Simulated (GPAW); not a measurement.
Computed results, one entry a study.

```
Ballistic transport through a Mo chain with one Se atom in line, cheap and dear
1.0
     9.00000    0.00000    0.00000
     0.00000    9.00000    0.00000
     0.00000    0.00000   33.72980
Mo Se
14 1
Direct
  0.50000 0.50000 0.03335
  0.50000 0.50000 0.10006
  0.50000 0.50000 0.16677
  0.50000 0.50000 0.23347
  0.50000 0.50000 0.30018
  0.50000 0.50000 0.36689
  0.50000 0.50000 0.43359
  0.50000 0.50000 0.56641
  0.50000 0.50000 0.63311
  0.50000 0.50000 0.69982
  0.50000 0.50000 0.76653
  0.50000 0.50000 0.83323
  0.50000 0.50000 0.89994
  0.50000 0.50000 0.96665
  0.50000 0.50000 0.50000
# method: GPAW LCAO, PAW setups; Landauer transmission from Green's functions with principal layers (ASE), zero bias (and 1 further level or step)
# program: GPAW 26.7.0
# settings of one run: DZP basis, PBE, grid spacing 0.2 Å, smearing width 0.1 eV, energies (-2, 2, 0.05) eV, broadening 0.0001 eV, 1×1×3 SCF mesh, 10 k-points along the leads, period 11.25 Å, temperature 77 K, bias (0.1, 0.2, 0.5, 1, 1.5, 2) V
# cost: 6 runs, 16 min in all on 1 thread of Arm Neoverse V2, shared host (the runs of this entry)
# notes: The geometry was built from estimated bond lengths and not relaxed, so the numbers describe this model structure. The run had no spin polarisation, so a magnetic state, which chains and small molecules with open shells often have, wasn’t tested. The currents use the zero-bias T(E) throughout, which holds only while the bias is small against the distance to the nearest feature.
# conductance: 1.82 G₀
# transmission at the Fermi level, mean of the spins: 1.82
# thermopower: about 0 (under 1.5 μV/K)
```

[Logs are printed without paths, hosts, clocks, repeated set-up lines and the standing remarks that a program may print on its own settings, such as how far it seeks lower states.]

[Hosts, paths, dates, database ids (printed as entryN), source tags and the programs' standing remarks are cut or masked in the printed files.]
